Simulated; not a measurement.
**Simulated STM of Fe(110)-(2x1)-P, hollow site**

Aim: Tersoff-Hamann images and vacuum spectra of Fe(110)-(2x1)-P, hollow site.

Calculated with an electronic-structure code; plane-wave DFT, PBE-D3(BJ), built-in PAW, in the first sound run; inputs show where later runs differ.

## 1. The structure

The cell holds 9 atoms: 8 Fe and 1 P. Its edges and angles: a = 4.971 Å, b = 2.485 Å, c = 25.097 Å, α = 90.0°, β = 90.0°, γ = 70.5°. Vacuum lies along c.

As a file:

```cif
data_structure
_symmetry_space_group_name_H-M 'P 1'
_symmetry_Int_Tables_number 1
_cell_length_a 4.9710
_cell_length_b 2.4855
_cell_length_c 25.0972
_cell_angle_alpha 90.000
_cell_angle_beta 90.000
_cell_angle_gamma 70.529
_cell_volume 292.35
loop_
_atom_site_label
_atom_site_type_symbol
_atom_site_fract_x
_atom_site_fract_y
_atom_site_fract_z
_atom_site_occupancy
Fe1 Fe 0.00000 0.00000 0.33868 1
Fe2 Fe 0.50000 0.00000 0.33868 1
Fe3 Fe 0.25000 0.50000 0.41954 1
Fe4 Fe 0.75000 0.50000 0.41954 1
Fe5 Fe 0.00000 0.00000 0.50041 1
Fe6 Fe 0.50000 0.00000 0.50041 1
Fe7 Fe 0.25000 0.50000 0.58127 1
Fe8 Fe 0.75000 0.50000 0.58127 1
P9 P 0.42000 0.84000 0.66132 1
```

## 2. Relaxation

The structure is relaxed first, because levels and dipoles at a surface follow the positions of the outer atoms.

input.yaml reads:

```yaml
crystal:
  lattice:
    - [4.9709858177, 0.0, 0.0]
    - [0.8284976363, 2.3433451873, 0.0]
    - [0.0, 0.0, 25.0972221682]
  atoms:
    - { symbol: Fe, position: [0.0, 0.0, 0.3386829006], spin: 2.5 }
    - { symbol: Fe, position: [0.5, 0.0, 0.3386829006], spin: 2.5 }
    - { symbol: Fe, position: [0.25, 0.5, 0.4195442982], spin: 2.5 }
    - { symbol: Fe, position: [0.75, 0.5, 0.4195442982], spin: 2.5 }
    - { symbol: Fe, position: [0.0, 0.0, 0.5004056959], spin: 2.5 }
    - { symbol: Fe, position: [0.5, 0.0, 0.5004056959], spin: 2.5 }
    - { symbol: Fe, position: [0.25, 0.5, 0.5812670936], spin: 2.5 }
    - { symbol: Fe, position: [0.75, 0.5, 0.5812670936], spin: 2.5 }
    - { symbol: P, position: [0.42, 0.84, 0.6613170994] }
magnetization:
  spin_polarized: true
kpoints:
  mp_grid: { grid: [6, 12, 1] }
hamiltonian:
  xc: pbe
  dispersion: d3bj
scf:
  occupations: { method: fermi_dirac, width: 0.1 }
  convergence: { dr2_threshold: 1.0e-08 }
efield:
  axis: 3
  dipole_correction: true
  ramp_position: 0.97
  ramp_width: 0.06
relax:
  f_tol: 0.015
  max_steps: 90
  constraints: [{ sites: [0, 1, 2, 3] }]
output:
  write_potential: true
  write_density: true
  volumetric_format: npy
```

The run is started by

```console
dft run input.yaml --threads 4 --pin off --max-ram 6144MiB --backend cpu --events-out ev --progress --plain --runs-dir out
```

Numbers of over 12 decimals in the logs are rounded to 6 here.

What it wrote:

```text
Engine: dft, x86_64-unknown-linux-gnu
Pseudopotentials: kind: paw
Pseudopotential: Fe, paw, valence charge 16, recommended cutoff 420 eV (normal), Fe.paw
Pseudopotential: P, paw, valence charge 5, recommended cutoff 420 eV (normal), P.paw
Functional definition: PBE
  parameter kappa = 0.804
  parameter beta = 0.066725
  exchange = pbe_x(kappa = kappa, mu = beta*pi^2/3)
  correlation = pbe_c(beta = beta)
Crystal: 9 atoms, lattice volume = 292.351 Å³
Basis set: ecut = 420 eV, 5709 PW (Γ), exchange–correlation on 72×36×360 points (8 copies of the dense FFT grid, shifted against one another)
Bands: 92, of which v1, the nominal top of the filled ones, is band 67 counted from 1 (66 counted from 0)
Symmetry: 1 space group operations
k-points: 38 of 72 (time reversal used)
Non-local potential: Fe, projectors of the file, l = 0: 3, l = 1: 2, l = 2: 3, l = 3: 1
Non-local potential: P, projectors of the file, l = 0: 2, l = 1: 2, l = 2: 2
PAW form: soft (Blöchl's): semilocal exchange-correlation on the pseudo side does not see the compensation charge
PAW one-centre angular grid: Fe, 590 points (default); XC on 64 Gauss nodes
PAW one-centre angular grid: P, 110 points (default); XC on 64 Gauss nodes
Initial density: superposition of atomic densities (neutral atoms: chi_scale 0, normalization atom)
Starting moments: Σ|m| = 20 μB on 8 of 9 sites
Initial wavefunctions: pseudopotential atomic-orbital guess
Functional: x = pbe(κ = 0.804, μ = 0.219515), c = pbe(β = 0.066725)
SCF iter   1: F=—  HF=-36597.735529 eV  |F-HF|=—  |Δ(HF+E_count)|=         —  Δρ=3.90e-2 (↑1.64e-2 ↓3.90e-2)  dr2=2.50e1  dr2_m=8.45e-1  M=18.945 μB ∫|m|=19.423 μB  β_m=1.00  ethr=3.10e-3  p=-0.000 e·Å  D=-1.68e-7 V/Å  ΔV_dip=0.00 eV  dr2_dipole=1.64e0  V_vac-E_F(+/−)=7.41/7.41 eV  ⟨swp⟩=10.3  Hψ=36357  notcnv=0  defer=225
Mixer restart at iter 1: flushing history
efield: sawtooth ramp at fractional position 0.9700 (set: `efield.ramp_position`, or a place that a band, a saddle search or an elastic batch's reference lends), width 0.0600; the density the first Hamiltonian is built on has a dipole p = -0.000 e·Å; the dipole correction subtracts the counter field D = -1.68e-7 V/Å, which shifts the + side's vacuum level by +0.00 eV against the − side's; the planar-averaged density in the ramp window peaks in size at 3.5e-6 e/Å³
preconditioner: auto → LDOS  [metal: Δε(μ)=0.017 eV  Ē_g=6.539 eV  σ=0.100 eV  W_gap=0.04  n_scr=48 (ndim 8)  ℏωp=18.0 eV  f_vac=0.556  D(μ)=9.34/eV (n_scr^D=48)]
spin=Collinear: LDOS preconditioning applied to the charge; magnetization (m = ρ↑ − ρ↓) channel mixes plain (no charge-response kernel on spin).
SCF iter   2: F=—  HF=-36595.215181 eV  |F-HF|=—  |Δ(HF+E_count)|=    2.52e0  Δρ=1.33e-2 (↑1.33e-2 ↓8.72e-3)  dr2=3.40e0  dr2_m=1.56e-1  M=19.005 μB ∫|m|=19.882 μB  β_m=0.34  ethr=3.10e-3  p=0.007 e·Å  D=4.23e-3 V/Å  ΔV_dip=-0.11 eV  dr2_dipole=3.27e-1  V_vac-E_F(+/−)=6.25/6.36 eV  ⟨swp⟩=2.9  Hψ=12887  notcnv=0  defer=476
density mixer auto → msr1: a metal under ldos (density of states about μ 2.53 of a free-electron gas's, 48 screened modes)
SCF iter   3: F=—  HF=-36597.412939 eV  |F-HF|=—  |Δ(HF+E_count)|=    2.20e0  Δρ=5.68e-3 (↑5.68e-3 ↓3.89e-3)  dr2=2.78e-1  dr2_m=2.58e-2  M=18.938 μB ∫|m|=19.924 μB  β_m=0.43  ethr=2.56e-3  p=0.011 e·Å  D=6.55e-3 V/Å  ΔV_dip=-0.16 eV  dr2_dipole=1.78e-2  V_vac-E_F(+/−)=5.51/5.68 eV  ⟨swp⟩=2.4  Hψ=9376  notcnv=0  defer=467
SCF iter   4: F=—  HF=-36598.888997 eV  |F-HF|=—  |Δ(HF+E_count)|=         —  Δρ=6.71e-3 (↑6.71e-3 ↓4.56e-3)  dr2=3.56e-2  dr2_m=7.70e-2  M=19.307 μB ∫|m|=20.380 μB  β_m=0.43  ethr=2.09e-4  p=0.007 e·Å  D=4.53e-3 V/Å  ΔV_dip=-0.11 eV  dr2_dipole=2.21e-4  V_vac-E_F(+/−)=5.04/5.16 eV  ⟨swp⟩=3.7  Hψ=15639  notcnv=0  defer=460
SCF iter   5: F=—  HF=-36599.264464 eV  |F-HF|=—  |Δ(HF+E_count)|=   3.75e-1  Δρ=4.48e-3 (↑4.48e-3 ↓2.99e-3)  dr2=3.08e-2  dr2_m=3.36e-2  M=19.388 μB ∫|m|=20.469 μB  β_m=0.71  ethr=2.68e-5  p=0.002 e·Å  D=1.08e-3 V/Å  ΔV_dip=-0.03 eV  dr2_dipole=4.32e-3  V_vac-E_F(+/−)=4.95/4.98 eV  ⟨swp⟩=2.7  Hψ=13926  notcnv=0  defer=463
SCF iter   6: F=—  HF=-36599.413656 eV  |F-HF|=—  |Δ(HF+E_count)|=   1.49e-1  Δρ=1.35e-3 (↑1.35e-3 ↓7.12e-4)  dr2=1.75e-2  dr2_m=2.12e-3  M=19.514 μB ∫|m|=20.598 μB  β_m=0.72  ethr=2.31e-5  p=-0.016 e·Å  D=-9.75e-3 V/Å  ΔV_dip=0.24 eV  dr2_dipole=6.60e-3  V_vac-E_F(+/−)=5.05/4.80 eV  ⟨swp⟩=2.4  Hψ=14100  notcnv=0  defer=468
SCF iter   7: F=—  HF=-36599.413022 eV  |F-HF|=—  |Δ(HF+E_count)|=   6.34e-4  Δρ=1.02e-3 (↑1.02e-3 ↓4.64e-4)  dr2=4.27e-3  dr2_m=4.55e-4  M=19.499 μB ∫|m|=20.595 μB  β_m=0.61  ethr=1.32e-5  p=-0.019 e·Å  D=-1.18e-2 V/Å  ΔV_dip=0.30 eV  dr2_dipole=4.14e-5  V_vac-E_F(+/−)=5.06/4.76 eV  ⟨swp⟩=2.3  Hψ=11602  notcnv=0  defer=460
SCF iter   8: F=—  HF=-36599.412510 eV  |F-HF|=—  |Δ(HF+E_count)|=   5.12e-4  Δρ=1.90e-4 (↑1.42e-4 ↓1.90e-4)  dr2=3.35e-4  dr2_m=3.66e-5  M=19.500 μB ∫|m|=20.600 μB  β_m=0.58  ethr=3.21e-6  p=-0.020 e·Å  D=-1.22e-2 V/Å  ΔV_dip=0.31 eV  dr2_dipole=4.56e-7  V_vac-E_F(+/−)=5.06/4.75 eV  ⟨swp⟩=2.8  Hψ=12882  notcnv=0  defer=460
SCF iter   9: F=—  HF=-36599.412590 eV  |F-HF|=—  |Δ(HF+E_count)|=   8.03e-5  Δρ=1.11e-4 (↑5.25e-5 ↓1.11e-4)  dr2=5.97e-5  dr2_m=1.30e-5  M=19.501 μB ∫|m|=20.604 μB  β_m=0.64  ethr=2.52e-7  p=-0.020 e·Å  D=-1.27e-2 V/Å  ΔV_dip=0.32 eV  dr2_dipole=1.38e-6  V_vac-E_F(+/−)=5.06/4.74 eV  ⟨swp⟩=2.1  Hψ=10016  notcnv=0  defer=460
SCF iter  10: F=—  HF=-36599.412624 eV  |F-HF|=—  |Δ(HF+E_count)|=   3.42e-5  Δρ=5.42e-5 (↑5.42e-5 ↓4.53e-5)  dr2=1.77e-5  dr2_m=4.87e-6  M=19.502 μB ∫|m|=20.606 μB  β_m=0.72  ethr=4.49e-8  p=-0.021 e·Å  D=-1.29e-2 V/Å  ΔV_dip=0.32 eV  dr2_dipole=1.78e-6  V_vac-E_F(+/−)=5.06/4.74 eV  ⟨swp⟩=2.0  Hψ=9734  notcnv=0  defer=460
SCF iter  11: F=—  HF=-36599.412633 eV  |F-HF|=—  |Δ(HF+E_count)|=   8.55e-6  Δρ=3.85e-5 (↑3.85e-5 ↓2.37e-5)  dr2=8.58e-6  dr2_m=7.26e-7  M=19.503 μB ∫|m|=20.608 μB  β_m=0.59  ethr=1.33e-8  p=-0.021 e·Å  D=-1.30e-2 V/Å  ΔV_dip=0.33 eV  dr2_dipole=4.11e-7  V_vac-E_F(+/−)=5.06/4.73 eV  ⟨swp⟩=2.9  Hψ=13360  notcnv=0  defer=460
SCF iter  12: F=—  HF=-36599.412631 eV  |F-HF|=—  |Δ(HF+E_count)|=   2.31e-6  Δρ=2.25e-5 (↑2.25e-5 ↓9.20e-6)  dr2=1.89e-6  dr2_m=3.09e-7  M=19.502 μB ∫|m|=20.608 μB  β_m=0.51  ethr=6.45e-9  p=-0.021 e·Å  D=-1.31e-2 V/Å  ΔV_dip=0.33 eV  dr2_dipole=2.60e-7  V_vac-E_F(+/−)=5.06/4.73 eV  ⟨swp⟩=2.1  Hψ=11788  notcnv=0  defer=460
[...]
preconditioner: auto → LDOS  [metal: Δε(μ)=0.024 eV  Ē_g=6.380 eV  σ=0.100 eV  W_gap=0.06  n_scr=26 (ndim 8)  ℏωp=18.0 eV  f_vac=0.582  D(μ)=7.47/eV (n_scr^D=42)]
spin=Collinear: LDOS preconditioning applied to the charge; magnetization (m = ρ↑ − ρ↓) channel mixes plain (no charge-response kernel on spin).
SCF iter   2: F=—  HF=-36599.956906 eV  |F-HF|=—  |Δ(HF+E_count)|=   8.20e-4  Δρ=2.37e-4 (↑2.33e-4 ↓2.37e-4)  dr2=1.91e-4  dr2_m=5.12e-6  M=18.967 μB ∫|m|=20.019 μB  β_m=0.33  ethr=4.34e-7  p=-0.024 e·Å  D=-1.48e-2 V/Å  ΔV_dip=0.37 eV  dr2_dipole=1.39e-6  V_vac-E_F(+/−)=5.10/4.73 eV  ⟨swp⟩=2.1  Hψ=12921  notcnv=0  defer=502
density mixer auto → msr1: a metal under ldos (density of states about μ 2.36 of a free-electron gas's, 48 screened modes)
SCF iter   3: F=—  HF=-36599.956902 eV  |F-HF|=—  |Δ(HF+E_count)|=   4.32e-6  Δρ=1.62e-4 (↑1.62e-4 ↓1.16e-4)  dr2=5.71e-5  dr2_m=9.79e-6  M=18.967 μB ∫|m|=20.019 μB  β_m=0.60  ethr=1.44e-7  p=-0.024 e·Å  D=-1.48e-2 V/Å  ΔV_dip=0.37 eV  dr2_dipole=1.87e-6  V_vac-E_F(+/−)=5.10/4.73 eV  ⟨swp⟩=2.0  Hψ=9539  notcnv=0  defer=502
SCF iter   4: F=—  HF=-36599.956937 eV  |F-HF|=—  |Δ(HF+E_count)|=   3.49e-5  Δρ=4.33e-5 (↑4.33e-5 ↓2.53e-5)  dr2=8.67e-6  dr2_m=1.18e-6  M=18.967 μB ∫|m|=20.019 μB  β_m=0.58  ethr=4.29e-8  p=-0.024 e·Å  D=-1.48e-2 V/Å  ΔV_dip=0.37 eV  dr2_dipole=1.28e-6  V_vac-E_F(+/−)=5.10/4.73 eV  ⟨swp⟩=2.0  Hψ=12092  notcnv=0  defer=502
SCF iter   5: F=—  HF=-36599.956937 eV  |F-HF|=—  |Δ(HF+E_count)|=   8.81e-8  Δρ=1.69e-5 (↑1.69e-5 ↓1.37e-5)  dr2=1.38e-6  dr2_m=3.21e-7  M=18.968 μB ∫|m|=20.019 μB  β_m=0.60  ethr=6.52e-9  p=-0.024 e·Å  D=-1.48e-2 V/Å  ΔV_dip=0.37 eV  dr2_dipole=1.38e-7  V_vac-E_F(+/−)=5.10/4.73 eV  ⟨swp⟩=3.1  Hψ=13481  notcnv=0  defer=502
SCF iter   6: F=—  HF=-36599.956937 eV  |F-HF|=—  |Δ(HF+E_count)|=   3.87e-7  Δρ=6.93e-6 (↑6.93e-6 ↓5.03e-6)  dr2=1.61e-7  dr2_m=6.58e-8  M=18.968 μB ∫|m|=20.019 μB  β_m=0.62  ethr=1.03e-9  p=-0.024 e·Å  D=-1.48e-2 V/Å  ΔV_dip=0.37 eV  dr2_dipole=2.46e-9  V_vac-E_F(+/−)=5.10/4.73 eV  ⟨swp⟩=3.0  Hψ=12246  notcnv=0  defer=502
SCF iter   7: F=—  HF=-36599.956938 eV  |F-HF|=—  |Δ(HF+E_count)|=   1.03e-7  Δρ=3.58e-6 (↑3.58e-6 ↓2.44e-6)  dr2=2.81e-8  dr2_m=1.81e-8  M=18.968 μB ∫|m|=20.019 μB  β_m=0.62  ethr=1.21e-10  p=-0.024 e·Å  D=-1.48e-2 V/Å  ΔV_dip=0.37 eV  dr2_dipole=8.03e-10  V_vac-E_F(+/−)=5.10/4.73 eV  ⟨swp⟩=2.3  Hψ=11428  notcnv=0  defer=502
SCF iter   8: F=—  HF=-36599.956938 eV  |F-HF|=—  |Δ(HF+E_count)|=   2.60e-8  Δρ=9.85e-7 (↑9.04e-7 ↓9.85e-7)  dr2=3.94e-9  dr2_m=1.46e-9  M=18.968 μB ∫|m|=20.019 μB  β_m=0.60  ethr=2.12e-11  p=-0.024 e·Å  D=-1.48e-2 V/Å  ΔV_dip=0.37 eV  dr2_dipole=2.97e-11  V_vac-E_F(+/−)=5.10/4.73 eV  ⟨swp⟩=3.2  Hψ=14237  notcnv=0  defer=502
SCF iter   9: F=-36599.956938 eV  HF=-36599.956938 eV  |F-HF|=5.99e-9  |Δ(HF+E_count)|=   3.56e-9  Δρ=8.63e-7 (↑8.63e-7 ↓6.51e-7)  dr2=8.05e-9  dr2_m=2.13e-10  M=18.968 μB ∫|m|=20.019 μB  ethr=2.96e-12  p=-0.024 e·Å  D=-1.48e-2 V/Å  ΔV_dip=0.37 eV  dr2_dipole=5.76e-10  V_vac-E_F(+/−)=5.10/4.73 eV  ⟨swp⟩=6.3  Hψ=42062  notcnv=0
SCF 7 converged in 9 iterations: F = -36599.956938 eV  dr2 = 8.05e-9
relax step   7: F+E_penalty+E_count = -36599.95693754 eV  Δ(F+E_penalty+E_count) = -3.099e-4 eV  max|allowed force component| = 2.581e-3 eV/Å  Δτ_max = 0.0270 Å  (9 SCF iters, accepted)
NSCF: frozen V_eff on 38 k-points
the band table was solved once a step of the walk had ended and its energy, with any forces and stress, was formed, with the checks that follow a solve (40213 applications of the Hamiltonian). They found nothing against the state; the energy, forces and stress were not computed again (output.eigenvalues in the input reference)
WARN: The output density's exchange-correlation potential varies sharply where the density is thin. Do not read a vacuum level from v_tot or v_xc, or from such a field of the output density. On a cell that repeats whose density bears no net charge and no dipole along the vacuum's axis use v_es (v_loc + v_h of the components); under efield.dipole_correction with no amplitude use v_es + v_field, which holds any externa [...]
SCF converged after 9 iterations
Magnetization: 18.9677 μB (75.9838 up, 57.0162 down)
Absolute magnetization: 20.0207 μB (∫|ρ↑−ρ↓|, with the PAW one-centre terms)
Spin contamination: 0.4024 ħ² per cell (⟨S²⟩ above its minimum at these occupations)
Per-site moments (μB) at R_I (Å): [(2.641785, 1.025266), (2.663485, 1.025266), (2.410451, 1.004914), (2.410252, 1.004880), (2.334288, 0.989113), (2.397559, 1.014933), (2.106970, 0.919786), (2.113137, 0.919873), (-0.061294, 0.919786)]
Free energy (F): -36599.956938 eV
Harris-Foulkes:  -36599.956938 eV  (|F-HF|=5.99e-9)
Internal energy: -36599.700657 eV  (E = F + TS)
E sigma→0 (E₀):  -36599.828797 eV
Entropy (-TS):   -0.256281 eV (-28.476 meV/atom)
Fermi energy:    3.240045 eV
Dipole field:    D = -0.014861 V/Å  (p = -0.024009 e·Å, saw-weighted, corrected)
Work function:   Φ+ = 5.1036 eV   Φ− = 4.7306 eV
Levels:          The Fermi level and band energies are counted from a zero that moves with the ramp; work functions are not
--- Per-component energies (eV) ---
  E_band       = -3665.475072
  E_kinetic    = 2866.515902
  E_local      = -277115.633522  (includes V_loc(G=0)·N_el)
  E_nonlocal   = 1793.743585
  E_hartree    = 136234.923018
  E_xc         = -998.763817
  E_vxc        = -1267.203705  (∫ρ·V_xc dr)
  E_paw        = -11507.460672  (= ΣΔE_a)
  E_vpaw       = -2411.015028  (= ΣTr[D̂ρ^β])
  E_aug_tail   = 0.006343  (compensation charges beyond the density's cutoff)
  E_efield     = 0.000178  (sawtooth field / dipole correction)
  E_vefield    = -1.720913  (∫n·V_field dr)
  E_ewald      = 112129.418513
  E_disp       = -2.450185  (pairwise vdW)
  E_smearing   = -0.256281  (= −TS)
  E_closure    = -0.000000  (closes the sum)
  Σ components = -36599.956938   (vs F -36599.956938, Δ=0.00e0)
--- Forces (eV/Å), atoms counted from 1 ---
  atom   1  Fe     0.00024161     0.00022314     0.35610037
  atom   2  Fe     0.00038939     0.00033491     0.32574529
  atom   3  Fe     0.03586523    -0.04525897    -0.34029558
  atom   4  Fe    -0.04142141     0.04111253    -0.34098338
  atom   5  Fe     0.00050719    -0.00007152     0.00026146
  atom   6  Fe     0.00074618     0.00015376    -0.00073663
  atom   7  Fe     0.00159158     0.00126425     0.00018911
  atom   8  Fe    -0.00048467     0.00073809    -0.00029419
  atom   9  P      0.00258065     0.00151896     0.00002834
  max |Σ_I F_I| component: 1.57e-5 eV/Å
--- Band table (eV; the first three rows and the last of 76) ---
  k-point 0 ↑: bands = [... 63 lower, 1.9913, 2.0217, 2.0533, 2.0732, 2.0906, 2.0991, 2.1156, 2.2086, ... 21 higher]
  k-point 1 ↑: bands = [... 63 lower, 1.9255, 1.9770, 2.0093, 2.0235, 2.0401, 2.1161, 2.1275, 2.1652, ... 21 higher]
  k-point 2 ↑: bands = [... 63 lower, 1.9009, 1.9130, 1.9737, 2.0085, 2.0434, 2.0787, 2.1433, 2.2051, ... 21 higher]
  k-point 37 ↓: bands = [... 63 lower, 4.3110, 4.3828, 4.5835, 4.8127, 4.8441, 5.0343, 5.0563, 5.3106, ... 21 higher]
--- Relaxed structure (7 steps of the walk, 7 accepted, 0 SCFs on fresh bases) ---
  F+E_penalty+E_count = -36599.95693754 eV   max|allowed force component| = 2.581e-3 eV/Å
  atoms:
    - { symbol: Fe, position: [0.0, 0.0, 0.338683] }
    - { symbol: Fe, position: [0.500000, 0.0, 0.338683] }
    - { symbol: Fe, position: [0.250000, 0.5, 0.419544] }
    - { symbol: Fe, position: [0.750000, 0.5, 0.419544] }
    - { symbol: Fe, position: [-0.000319534, -0.000589583, 0.497984] }
    - { symbol: Fe, position: [0.499704, -0.000696344, 0.499184] }
    - { symbol: Fe, position: [0.237568, 0.529571, 0.576754] }
    - { symbol: Fe, position: [0.761407, 0.467596, 0.576797] }
    - { symbol: P, position: [0.498464, 0.997097, 0.642016] }
```

Run time: 4.5 min. Hardware: 4 threads of AMD EPYC 9R14 (Zen 4), shared host; peak memory 1.9 GiB.

Relaxation path:

| step | energy less that of the first step (eV) | largest force component (eV/Å) |
| --- | --- | --- |
| 1 | 0.0000 | 1.8734 |
| 2 | -0.2990 | 1.2352 |
| 3 | -0.4398 | 0.8210 |
| 4 | -0.5177 | 0.2591 |
| 5 | -0.5376 | 0.1023 |
| 6 | -0.5440 | 0.0164 |
| 7 | -0.5443 | 0.0026 |

The atoms that moved most (Å):

| atom | dx | dy | dz | length |
| --- | --- | --- | --- | --- |
| P9 | 0.520 | 0.368 | -0.484 | 0.800 |
| Fe8 | 0.030 | -0.076 | -0.112 | 0.139 |
| Fe7 | -0.037 | 0.069 | -0.113 | 0.138 |
| Fe5 | -0.002 | -0.001 | -0.061 | 0.061 |
| Fe6 | -0.002 | -0.002 | -0.031 | 0.031 |

This step gave:

| Item | Value |
| --- | --- |
| energy at zero smearing | -36599.8288 eV |
| total moment | 18.97 μB |
| work function, upper face | 5.104 eV |
| work function, lower face | 4.731 eV |
| dipole along the normal | -0.02401 e·Å |
| step between the vacuum levels | 0.3730 eV |

Site moment by atom:

| atom | site moment (μB) |
| --- | --- |
| Fe1 | 2.64 |
| Fe2 | 2.66 |
| Fe3 | 2.41 |
| Fe4 | 2.41 |
| Fe5 | 2.33 |
| Fe6 | 2.40 |
| Fe7 | 2.11 |
| Fe8 | 2.11 |
| P9 | -0.06 |

The relaxation took 7 steps and lowered the energy by 0.54 eV; the largest force on the free atoms ends at 0.0026 eV/Å.

The work function of the upper face is 5.10 eV.

(Part 1 of 3 ends here.)

[Logs are printed without paths, hosts, clocks, repeated set-up lines and the standing remarks that a program may print on its own settings, such as how far it seeks lower states.]

[Hosts, paths, dates, database ids (printed as entryN), source tags and the programs' standing remarks are cut or masked in the printed files.]
